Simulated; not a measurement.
## λ, α²F and ρ(T) of Ni(100) film of 2 layers

The cell holds 2 atoms: 2 Ni. Cell: a = 2.350 Å, b = 2.350 Å, c = 27.320 Å, α = 90.0°, β = 90.0°, γ = 90.0°. It derives from Ni. Vacuum lies along c.

```
method                                          : DFT PBEsol, scalar-relativistic, plane waves, PAW
program                                         : unnamed code
settings of one run                             : cutoff 420 eV, 12×12×1 k-mesh, Gaussian occupations, smearing width 0.15 eV, collinear spin, 20×20×1 scattering mesh, 4×4×1 q-mesh, starting moments 0.78 0.78 μB
cost                                            : 9 runs, 18 min in all on 4 threads of Arm Neoverse V1, shared host (the runs of this entry)
notes                                           : The run is spin-polarised, with a total moment of 1.34 μB a cell (absolute 1.51). Values taken over the cell’s volume include its vacuum. The program’s warnings: eigensolver not converged and symmetry narrowed by fft grid. The structure is a hand-built model. By the run’s own test, which takes the component that moves most, the resistivity at 300 K moves by 7 % between its two finest scattering meshes, so it is not converged. In the run quoted no mode is imaginary at the wavevectors of the 4×4×1 mesh; wavevectors off that mesh are interpolated. [rest of the remark cut]
run                                             : PBEsol, q 4×4×1, k 12×12×1, scattering 20×20×1
coupling constant λ                             : spin up: 0.118; spin down: 0.474
log mean phonon energy ħω_log                   : spin up: 6.46 meV; spin down: 9.28 meV
states at the Fermi level                       : spin up: 0.578 states/eV/spin/cell; spin down: 2.60 states/eV/spin/cell
sheet resistance at 300 K                       : 71.4 Ω per square
change between its two finest scattering meshes : λ 9 %, resistivity at 300 K 7 %
time of that run                                : 8.8 min
```

On the last rung that gave a resistivity at the base settings (q 4×4×1, k 12×12×1, scattering 20×20×1), Ni(100) film of 2 layers has λ = 0.41 and a phonon-limited sheet resistance of 71.4 Ω per square at 300 K. The coupling is moderate (λ = 0.41), so phonons raise the electrons' mass at the Fermi surface by about 41 % in the mean of the spin channels, weighted by their densities of states.

[Logs are printed without paths, hosts, clocks, repeated set-up lines and the standing remarks that a program may print on its own settings, such as how far it seeks lower states.]

[Hosts, paths, dates, database ids (printed as entryN), source tags and the programs' standing remarks are cut or masked in the printed files.]
